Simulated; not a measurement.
# LiH (001) on SrNbO3(001): work function and capacitance

How does LiH (001) on SrNbO3(001) act as a gate dielectric or work-function layer?

Method: plane-wave DFT, PBE-D3(BJ), built-in PAW.

**1. The starting structure**

The cell holds 15 atoms: 3 Sr, 9 O and 3 Nb. Cell: a = 4.080 Å, b = 4.080 Å, c = 27.932 Å, α = 90.0°, β = 90.0°, γ = 90.0°. Vacuum lies along c.

**2. The bare metal**

The metal alone, strained to the film's lattice, gives the work function from which the change is counted. The dipole correction removes the false field that a one-sided slab makes across the periodic vacuum, so each face gets a flat vacuum level of its own.

Input file input.yaml:

```yaml
crystal:
  lattice:
    - [4.0800000039, 0.0, 0.0]
    - [0.0, 4.0800000039, 0.0]
    - [0.0, 0.0, 27.9315897917]
  atoms:
    - { symbol: Sr, position: [0.0, 0.0, 0.3222158161] }
    - { symbol: O, position: [0.5, 0.5, 0.3222158161] }
    - { symbol: Nb, position: [0.5, 0.5, 0.3933294897] }
    - { symbol: O, position: [0.0, 0.5, 0.3933294897] }
    - { symbol: O, position: [0.5, 0.0, 0.3933294897] }
    - { symbol: Sr, position: [0.0, 0.0, 0.4644431632] }
    - { symbol: O, position: [0.5, 0.5, 0.4644431632] }
    - { symbol: Nb, position: [0.5, 0.5, 0.5355568368] }
    - { symbol: O, position: [0.0, 0.5, 0.5355568368] }
    - { symbol: O, position: [0.5, 0.0, 0.5355568368] }
    - { symbol: Sr, position: [0.0, 0.0, 0.6066705103] }
    - { symbol: O, position: [0.5, 0.5, 0.6066705103] }
    - { symbol: Nb, position: [0.5, 0.5, 0.6777841839] }
    - { symbol: O, position: [0.0, 0.5, 0.6777841839] }
    - { symbol: O, position: [0.5, 0.0, 0.6777841839] }
kpoints:
  mp_grid: { grid: [8, 8, 1] }
hamiltonian:
  xc: pbe
  dispersion: d3bj
scf:
  occupations: { method: fermi_dirac, width: 0.1 }
  convergence: { dr2_threshold: 1.0e-09 }
efield:
  axis: 3
  dipole_correction: true
  ramp_position: 0.97
  ramp_width: 0.06
relax:
  f_tol: 0.01
  max_steps: 90
  constraints: [{ sites: [0, 1, 2, 3, 4, 5, 6] }]
output:
  write_potential: true
  write_density: true
  volumetric_format: npy
```

The run is started by

```sh
$ dft run input.yaml --threads 4 --pin off --max-ram 12288MiB --backend cpu --events-out ev --progress --plain --runs-dir out
```

Numbers of over 12 decimals in the logs are rounded to 6 here.

Output:

```text
Engine: dft, aarch64-unknown-linux-gnu
Pseudopotentials: kind: paw
Pseudopotential: Sr, paw, valence charge 10, recommended cutoff 420 eV (normal), Sr.paw
Pseudopotential: O, paw, valence charge 6, recommended cutoff 420 eV (normal), O.paw
Pseudopotential: Nb, paw, valence charge 13, recommended cutoff 420 eV (normal), Nb.paw
Functional definition: PBE
  parameter kappa = 0.804
  parameter beta = 0.066725
  exchange = pbe_x(kappa = kappa, mu = beta*pi^2/3)
  correlation = pbe_c(beta = beta)
Crystal: 15 atoms, lattice volume = 464.960 Å³
Basis set: ecut = 420 eV, 9133 PW (Γ), exchange–correlation on 60×60×384 points (8 copies of the dense FFT grid, shifted against one another)
Bands: 77, of which v1, the nominal top of the filled ones, is band 62 counted from 1 (61 counted from 0)
Symmetry: 8 space group operations
Space group: P4mm (ITA 99), of the structure as read, at distance tolerance 7.7e-5 Å
k-points: 15 of 64
Non-local potential: Sr, projectors of the file, l = 0: 3, l = 1: 2, l = 2: 2
Non-local potential: O, projectors of the file, l = 0: 2, l = 1: 2, l = 2: 1
Non-local potential: Nb, projectors of the file, l = 0: 3, l = 1: 2, l = 2: 2, l = 3: 1
PAW form: soft (Blöchl's): semilocal exchange-correlation on the pseudo side does not see the compensation charge
PAW one-centre angular grid: Sr, 110 points (default); XC on 64 Gauss nodes
PAW one-centre angular grid: O, 110 points (default); XC on 64 Gauss nodes
PAW one-centre angular grid: Nb, 590 points (default); XC on 64 Gauss nodes
Initial density: superposition of atomic densities (neutral atoms: chi_scale 0, normalization atom), corrected by the library's trained network
Initial wavefunctions: pseudopotential atomic-orbital guess
Functional: x = pbe(κ = 0.804, μ = 0.219515), c = pbe(β = 0.066725)
SCF iter   1: F=—  HF=-29417.311152 eV  |F-HF|=—  |Δ(HF+E_count)|=         —  Δρ=4.81e-3  dr2=1.12e0  ethr=1.77e-3  p=-0.082 e·Å  D=-3.21e-2 V/Å  ΔV_dip=0.90 eV  dr2_dipole=3.19e-1  V_vac-E_F(+/−)=3.05/2.16 eV  ⟨swp⟩=13.9  Hψ=7060  notcnv=0
efield: sawtooth ramp at fractional position 0.9700 (set: `efield.ramp_position`, or a place that a band, a saddle search or an elastic batch's reference lends), width 0.0600; the density the first Hamiltonian is built on has a dipole p = -0.082 e·Å; the dipole correction subtracts the counter field D = -3.21e-2 V/Å, which shifts the + side's vacuum level by +0.90 eV against the − side's; the planar-averaged density in the ramp window peaks in size at 1.9e-5 e/Å³
preconditioner: auto → LDOS  [metal: Δε(μ)=0.043 eV  Ē_g=12.560 eV  σ=0.100 eV  W_gap=0.11  n_scr=74 (ndim 8)  ℏωp=16.6 eV  f_vac=0.532  D(μ)=5.08/eV (n_scr^D=12)  β→1.0]
SCF iter   2: F=—  HF=-29417.277610 eV  |F-HF|=—  |Δ(HF+E_count)|=   3.35e-2  Δρ=2.58e-3  dr2=1.78e-1  ethr=9.07e-4  p=0.019 e·Å  D=7.23e-3 V/Å  ΔV_dip=-0.20 eV  dr2_dipole=4.70e-2  V_vac-E_F(+/−)=2.07/2.27 eV  ⟨swp⟩=3.7  Hψ=1725  notcnv=0  defer=6
SCF iter   3: F=—  HF=-29417.271081 eV  |F-HF|=—  |Δ(HF+E_count)|=   6.53e-3  Δρ=6.35e-4  dr2=2.77e-3  ethr=1.44e-4  p=0.001 e·Å  D=2.48e-4 V/Å  ΔV_dip=-0.01 eV  dr2_dipole=9.11e-4  V_vac-E_F(+/−)=2.28/2.29 eV  ⟨swp⟩=2.9  Hψ=1807  notcnv=0  defer=6
SCF iter   4: F=—  HF=-29417.270633 eV  |F-HF|=—  |Δ(HF+E_count)|=   4.48e-4  Δρ=2.95e-4  dr2=6.81e-4  ethr=2.26e-6  p=0.008 e·Å  D=3.17e-3 V/Å  ΔV_dip=-0.09 eV  dr2_dipole=1.06e-4  V_vac-E_F(+/−)=2.22/2.31 eV  ⟨swp⟩=2.4  Hψ=2117  notcnv=0  defer=5
SCF iter   5: F=—  HF=-29417.270680 eV  |F-HF|=—  |Δ(HF+E_count)|=   4.71e-5  Δρ=2.18e-4  dr2=2.90e-4  ethr=5.54e-7  p=0.013 e·Å  D=4.94e-3 V/Å  ΔV_dip=-0.14 eV  dr2_dipole=3.14e-5  V_vac-E_F(+/−)=2.19/2.33 eV  ⟨swp⟩=2.0  Hψ=1875  notcnv=0  defer=5
SCF iter   6: F=—  HF=-29417.270665 eV  |F-HF|=—  |Δ(HF+E_count)|=   1.51e-5  Δρ=5.17e-5  dr2=4.29e-5  ethr=2.35e-7  p=0.015 e·Å  D=5.89e-3 V/Å  ΔV_dip=-0.16 eV  dr2_dipole=1.38e-5  V_vac-E_F(+/−)=2.19/2.35 eV  ⟨swp⟩=2.0  Hψ=1856  notcnv=0  defer=5
SCF iter   7: F=—  HF=-29417.270696 eV  |F-HF|=—  |Δ(HF+E_count)|=   3.15e-5  Δρ=3.06e-5  dr2=1.23e-5  ethr=3.49e-8  p=0.017 e·Å  D=6.45e-3 V/Å  ΔV_dip=-0.18 eV  dr2_dipole=3.51e-6  V_vac-E_F(+/−)=2.18/2.36 eV  ⟨swp⟩=2.2  Hψ=2027  notcnv=0  defer=5
SCF iter   8: F=—  HF=-29417.270711 eV  |F-HF|=—  |Δ(HF+E_count)|=   1.47e-5  Δρ=2.37e-5  dr2=3.31e-6  ethr=9.98e-9  p=0.017 e·Å  D=6.78e-3 V/Å  ΔV_dip=-0.19 eV  dr2_dipole=3.66e-9  V_vac-E_F(+/−)=2.18/2.37 eV  ⟨swp⟩=2.5  Hψ=1777  notcnv=0  defer=5
SCF iter   9: F=—  HF=-29417.271454 eV  |F-HF|=—  |Δ(HF+E_count)|=   7.43e-4  Δρ=8.89e-6  dr2=1.11e-6  ethr=2.69e-9  p=0.018 e·Å  D=6.84e-3 V/Å  ΔV_dip=-0.19 eV  dr2_dipole=2.27e-7  V_vac-E_F(+/−)=2.19/2.38 eV  ⟨swp⟩=2.3  Hψ=1842  notcnv=0  defer=3
SCF iter  10: F=—  HF=-29417.271454 eV  |F-HF|=—  |Δ(HF+E_count)|=   8.44e-7  Δρ=4.42e-6  dr2=3.76e-7  ethr=9.03e-10  p=0.018 e·Å  D=6.86e-3 V/Å  ΔV_dip=-0.19 eV  dr2_dipole=6.91e-8  V_vac-E_F(+/−)=2.19/2.38 eV  ⟨swp⟩=2.3  Hψ=1515  notcnv=0  defer=3
SCF iter  11: F=—  HF=-29417.271455 eV  |F-HF|=—  |Δ(HF+E_count)|=   2.06e-7  Δρ=4.81e-6  dr2=1.41e-7  ethr=3.06e-10  p=0.018 e·Å  D=6.89e-3 V/Å  ΔV_dip=-0.19 eV  dr2_dipole=1.68e-8  V_vac-E_F(+/−)=2.19/2.38 eV  ⟨swp⟩=2.5  Hψ=1786  notcnv=0  defer=3
SCF iter  12: F=—  HF=-29417.271455 eV  |F-HF|=—  |Δ(HF+E_count)|=   1.80e-9  Δρ=8.04e-7  dr2=7.31e-9  ethr=1.14e-10  p=0.018 e·Å  D=6.92e-3 V/Å  ΔV_dip=-0.19 eV  dr2_dipole=1.87e-9  V_vac-E_F(+/−)=2.19/2.38 eV  ⟨swp⟩=2.3  Hψ=1781  notcnv=0  defer=3
SCF iter  13: F=-29417.271455 eV  HF=-29417.271455 eV  |F-HF|=4.47e-10  |Δ(HF+E_count)|=   2.80e-9  Δρ=2.18e-7  dr2=2.73e-10  ethr=1.00e-12  p=0.018 e·Å  D=6.92e-3 V/Å  ΔV_dip=-0.19 eV  dr2_dipole=5.70e-11  V_vac-E_F(+/−)=2.19/2.38 eV  ⟨swp⟩=7.9  Hψ=8482  notcnv=0
SCF 1 converged in 13 iterations: F = -29417.271455 eV  dr2 = 2.73e-10
  greatest PAW one-centre occupation: 0.999 electrons in one spin orbital (limit 2), on the Nb atom at site 2 (counted from 0), in its partial waves of l = 0
relax step   1: F+E_penalty+E_count = -29417.27145462 eV  Δ(F+E_penalty+E_count) = +0.000e0 eV  max|allowed force component| = 1.660e0 eV/Å  Δτ_max = 0.0000 Å  (13 SCF iters, accepted)
Initial density: handed on by an earlier stage of this run
Initial wavefunctions: those handed on with the density
iter 1 solved again at ethr=1.90e-4 eV; its pass at ethr=3.10e-3 eV (dr2=2.34e-1 eV) is discarded
[...]
SCF iter  10: F=—  HF=-29417.387737 eV  |F-HF|=—  |Δ(HF+E_count)|=   1.34e-9  Δρ=3.29e-7  dr2=1.15e-9  ethr=3.98e-12  p=0.023 e·Å  D=8.76e-3 V/Å  ΔV_dip=-0.24 eV  dr2_dipole=3.44e-10  V_vac-E_F(+/−)=2.15/2.39 eV  ⟨swp⟩=2.3  Hψ=1616  notcnv=0  defer=8
SCF iter  11: F=-29417.387737 eV  HF=-29417.387737 eV  |F-HF|=6.77e-10  |Δ(HF+E_count)|=  9.53e-10  Δρ=1.76e-7  dr2=2.92e-10  ethr=1.00e-12  p=0.023 e·Å  D=8.76e-3 V/Å  ΔV_dip=-0.24 eV  dr2_dipole=2.54e-11  V_vac-E_F(+/−)=2.15/2.39 eV  ⟨swp⟩=8.8  Hψ=6876  notcnv=0
SCF 3 converged in 11 iterations: F = -29417.387737 eV  dr2 = 2.92e-10
relax step   3: F+E_penalty+E_count = -29417.38773706 eV  Δ(F+E_penalty+E_count) = -1.481e-2 eV  max|allowed force component| = 4.284e-2 eV/Å  Δτ_max = 0.0436 Å  (11 SCF iters, accepted)
[...]
relax step   4: F+E_penalty+E_count = -29417.38784158 eV  Δ(F+E_penalty+E_count) = -1.045e-4 eV  max|allowed force component| = 1.472e-2 eV/Å  Δτ_max = 0.0040 Å  (8 SCF iters, accepted)
SCF iter   1: F=—  HF=-29417.387071 eV  |F-HF|=—  |Δ(HF+E_count)|=         —  Δρ=4.54e-5  dr2=3.29e-5  ethr=2.01e-7  p=0.023 e·Å  D=8.79e-3 V/Å  ΔV_dip=-0.25 eV  dr2_dipole=8.01e-6  V_vac-E_F(+/−)=2.15/2.39 eV  ⟨swp⟩=2.0  Hψ=1878  notcnv=0  defer=8
efield: sawtooth ramp at fractional position 0.9700 (set: `efield.ramp_position`, or a place that a band, a saddle search or an elastic batch's reference lends), width 0.0600; the density the first Hamiltonian is built on has a dipole p = 0.023 e·Å; the dipole correction subtracts the counter field D = 8.79e-3 V/Å, which shifts the + side's vacuum level by -0.25 eV against the − side's; the planar-averaged density in the ramp window peaks in size at 8.1e-6 e/Å³
SCF iter   2: F=—  HF=-29417.387119 eV  |F-HF|=—  |Δ(HF+E_count)|=   4.88e-5  Δρ=2.47e-5  dr2=5.67e-6  ethr=2.67e-8  p=0.023 e·Å  D=8.81e-3 V/Å  ΔV_dip=-0.25 eV  dr2_dipole=2.87e-7  V_vac-E_F(+/−)=2.15/2.39 eV  ⟨swp⟩=2.1  Hψ=2185  notcnv=0  defer=8
SCF iter   3: F=—  HF=-29417.387850 eV  |F-HF|=—  |Δ(HF+E_count)|=   7.31e-4  Δρ=9.35e-6  dr2=5.89e-7  ethr=4.61e-9  p=0.023 e·Å  D=8.78e-3 V/Å  ΔV_dip=-0.25 eV  dr2_dipole=8.33e-8  V_vac-E_F(+/−)=2.15/2.39 eV  ⟨swp⟩=2.0  Hψ=1937  notcnv=0  defer=8
SCF iter   4: F=—  HF=-29417.387850 eV  |F-HF|=—  |Δ(HF+E_count)|=   3.11e-9  Δρ=2.70e-6  dr2=4.25e-8  ethr=4.79e-10  p=0.023 e·Å  D=8.78e-3 V/Å  ΔV_dip=-0.25 eV  dr2_dipole=7.83e-9  V_vac-E_F(+/−)=2.15/2.39 eV  ⟨swp⟩=2.0  Hψ=1946  notcnv=0  defer=8
SCF iter   5: F=—  HF=-29417.387850 eV  |F-HF|=—  |Δ(HF+E_count)|=   1.50e-9  Δρ=8.30e-7  dr2=4.04e-9  ethr=3.45e-11  p=0.023 e·Å  D=8.78e-3 V/Å  ΔV_dip=-0.25 eV  dr2_dipole=1.83e-10  V_vac-E_F(+/−)=2.15/2.39 eV  ⟨swp⟩=2.2  Hψ=1859  notcnv=0  defer=8
SCF iter   6: F=-29417.387850 eV  HF=-29417.387850 eV  |F-HF|=4.87e-10  |Δ(HF+E_count)|=   2.50e-9  Δρ=2.35e-7  dr2=4.49e-10  ethr=1.00e-12  p=0.023 e·Å  D=8.78e-3 V/Å  ΔV_dip=-0.25 eV  dr2_dipole=6.28e-11  V_vac-E_F(+/−)=2.15/2.39 eV  ⟨swp⟩=9.0  Hψ=7753  notcnv=0
SCF 5 converged in 6 iterations: F = -29417.387850 eV  dr2 = 4.49e-10
relax step   5: F+E_penalty+E_count = -29417.38785007 eV  Δ(F+E_penalty+E_count) = -8.491e-6 eV  max|allowed force component| = 4.620e-3 eV/Å  Δτ_max = 0.0008 Å  (6 SCF iters, accepted)
NSCF: frozen V_eff on 15 k-points
the band table was solved once a step of the walk had ended and its energy, with any forces and stress, was formed, with the checks that follow a solve (6109 applications of the Hamiltonian). They found nothing against the state; the energy, forces and stress were not computed again (output.eigenvalues in the input reference)
WARN: The output density's exchange-correlation potential varies sharply where the density is thin. Do not read a vacuum level from v_tot or v_xc, or from such a field of the output density. On a cell that repeats whose density bears no net charge and no dipole along the vacuum's axis use v_es (v_loc + v_h of the components); under efield.dipole_correction with no amplitude use v_es + v_field, which holds any externa [...]
SCF converged after 6 iterations
Free energy (F): -29417.387850 eV
Harris-Foulkes:  -29417.387850 eV  (|F-HF|=4.87e-10)
Internal energy: -29417.232206 eV  (E = F + TS)
E sigma→0 (E₀):  -29417.310028 eV
Entropy (-TS):   -0.155644 eV (-10.376 meV/atom)
Fermi energy:    4.495972 eV
Dipole field:    D = 0.008772 V/Å  (p = 0.022540 e·Å, saw-weighted, corrected)
Work function:   Φ+ = 2.1477 eV   Φ− = 2.3927 eV
Levels:          The Fermi level and band energies are counted from a zero that moves with the ramp; work functions are not
--- Per-component energies (eV) ---
  E_band       = -1598.373375
  E_kinetic    = 3493.442001
  E_local      = -134276.401432  (includes V_loc(G=0)·N_el)
  E_nonlocal   = 1386.460070
  E_hartree    = 65267.367949
  E_xc         = -1713.619567
  E_vxc        = -1976.034689  (∫ρ·V_xc dr)
  E_paw        = -18722.378719  (= ΣΔE_a)
  E_vpaw       = -760.334173  (= ΣTr[D̂ρ^β])
  E_aug_tail   = 0.021943  (compensation charges beyond the density's cutoff)
  E_efield     = 0.000099  (sawtooth field / dipole correction)
  E_vefield    = -0.259549  (∫n·V_field dr)
  E_ewald      = 55151.001528
  E_disp       = -3.126078  (pairwise vdW)
  E_smearing   = -0.155644  (= −TS)
  E_closure    = 0.000000  (closes the sum)
  Σ components = -29417.387850   (vs F -29417.387850, Δ=0.00e0)
--- Forces (eV/Å), atoms counted from 1 ---
  atom   1  Sr     0.00000000     0.00000000     0.70532507
  atom   2  O     -0.00000000     0.00000000    -0.30580227
  atom   3  Nb    -0.00000000     0.00000000    -1.08109836
  atom   4  O      0.00000000     0.00000000     0.13589804
  atom   5  O      0.00000000     0.00000000     0.13589804
  atom   6  Sr     0.00000000    -0.00000000     0.30259830
  atom   7  O      0.00000000     0.00000000     0.10732625
  atom   8  Nb    -0.00000000    -0.00000000    -0.00414875
  atom   9  O      0.00000000    -0.00000000     0.00076245
  atom  10  O     -0.00000000     0.00000000     0.00076245
  atom  11  Sr    -0.00000000    -0.00000000    -0.00065975
  atom  12  O      0.00000000     0.00000000     0.00462025
  atom  13  Nb    -0.00000000     0.00000000    -0.00435935
  atom  14  O      0.00000000     0.00000000     0.00142572
  atom  15  O     -0.00000000    -0.00000000     0.00142572
  max |Σ_I F_I| component: 2.62e-5 eV/Å
--- Band table (eV; the first three rows and the last of 15) ---
  k-point 0: bands = [... 58 lower, 0.7299, 0.7299, 3.2061, 3.4940, 3.5780, 3.5780, 3.6909, 4.2624, ... 11 higher]
  k-point 1: bands = [... 58 lower, 0.5604, 0.5682, 3.5673, 3.6257, 3.8775, 3.8800, 4.0656, 4.3862, ... 11 higher]
  k-point 2: bands = [... 58 lower, 0.3726, 0.6655, 3.6622, 4.4444, 4.5942, 4.6105, 4.7396, 4.7772, ... 11 higher]
  k-point 14: bands = [... 58 lower, 1.0024, 1.3832, 5.8589, 5.8589, 6.1193, 6.1193, 6.1830, 6.5192, ... 11 higher]
--- Relaxed structure (5 steps of the walk, 5 accepted, 0 SCFs on fresh bases) ---
  F+E_penalty+E_count = -29417.38785007 eV   max|allowed force component| = 4.620e-3 eV/Å
  atoms:
    - { symbol: Sr, position: [0.0, 0.0, 0.322216] }
    - { symbol: O, position: [0.5, 0.5, 0.322216] }
    - { symbol: Nb, position: [0.5, 0.5, 0.393329] }
    - { symbol: O, position: [0.0, 0.5, 0.393329] }
    - { symbol: O, position: [0.5, 0.0, 0.393329] }
    - { symbol: Sr, position: [0.0, 0.0, 0.464443] }
    - { symbol: O, position: [0.5, 0.5, 0.464443] }
    - { symbol: Nb, position: [0.5, 0.5, 0.536657] }
    - { symbol: O, position: [7.678720721251179e-19, 0.5, 0.536134] }
    - { symbol: O, position: [0.5, 0, 0.536134] }
    - { symbol: Sr, position: [9.348113489062167e-18, 0.0, 0.613699] }
    - { symbol: O, position: [0.5, 0.5, 0.608487] }
    - { symbol: Nb, position: [0.5, 0.5, 0.677017] }
    - { symbol: O, position: [8.465595803691657e-19, 0.5, 0.678421] }
    - { symbol: O, position: [0.5, 0.0, 0.678421] }
```

Wall time 84 s (4 threads of Arm Neoverse V1, shared host); peak memory 1.2 GiB; 5.5 min of CPU time.

This run has no spin polarisation although its electron count is odd.

The steps of the relaxation:

```csv
step,energy less that of the first step (eV),largest force component (eV/Å)
1,0.0000,1.6599
2,-0.1015,0.6540
3,-0.1163,0.0428
4,-0.1164,0.0147
5,-0.1164,0.0046
```

Forces are held to the 8 operations that the run works with; a distortion that breaks them can't arise in this run.

The atoms that moved most (Å):

```csv
atom,dx,dy,dz,length
Sr11,0.000,0.000,0.196,0.196
O12,0.000,0.000,0.051,0.051
Nb8,0.000,0.000,0.031,0.031
Nb13,0.000,0.000,-0.021,0.021
O14,0.000,0.000,0.018,0.018
O15,0.000,0.000,0.018,0.018
O9,0.000,0.000,0.016,0.016
O10,0.000,0.000,0.016,0.016
```

Final coordinates:

```cif
data_structure
_symmetry_space_group_name_H-M 'P 1'
_symmetry_Int_Tables_number 1
_cell_length_a 4.0800
_cell_length_b 4.0800
_cell_length_c 27.9316
_cell_angle_alpha 90.000
_cell_angle_beta 90.000
_cell_angle_gamma 90.000
_cell_volume 464.96
loop_
_atom_site_label
_atom_site_type_symbol
_atom_site_fract_x
_atom_site_fract_y
_atom_site_fract_z
_atom_site_occupancy
Sr1 Sr 0.00000 0.00000 0.32222 1
O2 O 0.50000 0.50000 0.32222 1
Nb3 Nb 0.50000 0.50000 0.39333 1
O4 O 0.00000 0.50000 0.39333 1
O5 O 0.50000 0.00000 0.39333 1
Sr6 Sr 0.00000 0.00000 0.46444 1
O7 O 0.50000 0.50000 0.46444 1
Nb8 Nb 0.50000 0.50000 0.53666 1
O9 O 0.00000 0.50000 0.53613 1
O10 O 0.50000 0.00000 0.53613 1
Sr11 Sr 0.00000 0.00000 0.61370 1
O12 O 0.50000 0.50000 0.60849 1
Nb13 Nb 0.50000 0.50000 0.67702 1
O14 O 0.00000 0.50000 0.67842 1
O15 O 0.50000 0.00000 0.67842 1
```

This step gave:

| Property | Result |
| --- | --- |
| energy at zero smearing | -29417.3100 eV |
| work function, upper face | 2.148 eV |
| work function, lower face | 2.393 eV |
| dipole along the normal | 0.02254 e·Å |
| step between the vacuum levels | -0.2450 eV |

Running mean over 3.973 and then 2.04 Å of the planar mean; the ramp of the sawtooth is left out. Table of electron's electrostatic potential energy less the Fermi level by z:

```csv
z (Å),electron's electrostatic potential energy less the Fermi level (eV)
3.5,2.35
4.0,2.32
4.5,2.25
5.0,2.13
5.5,1.89
6.0,1.32
6.5,0.230
7.0,-1.16
7.5,-2.62
8.0,-4.13
8.5,-5.62
9.0,-7.05
9.5,-8.36
10.0,-9.33
10.5,-9.77
11.0,-9.87
11.5,-9.88
12.0,-9.85
12.5,-9.81
13.0,-9.76
13.5,-9.68
14.0,-9.53
14.5,-9.37
15.0,-9.33
15.5,-9.37
16.0,-9.54
16.5,-9.71
17.0,-9.73
17.5,-9.58
18.0,-9.12
18.5,-8.12
19.0,-6.78
19.5,-5.28
20.0,-3.62
20.5,-1.97
21.0,-0.489
21.5,0.799
22.0,1.69
22.5,2.05
23.0,2.12
23.5,2.14
24.0,2.15
24.5,2.15
```

The relaxation took 5 steps and lowered the energy by 0.12 eV; the largest force on the free atoms ends at 0.0046 eV/Å.

The work function of the upper face is 2.15 eV.

(Continued in part 2 of 5.)

[Logs are printed without paths, hosts, clocks, repeated set-up lines and the standing remarks that a program may print on its own settings, such as how far it seeks lower states.]

[Hosts, paths, dates, database ids (printed as entryN), source tags and the programs' standing remarks are cut or masked in the printed files.]

[Maps of the electrostatic potential energy from the program leave out the sawtooth potential of an applied field or a dipole correction, so their vacuum need not be flat; planar profiles and work functions include it.]
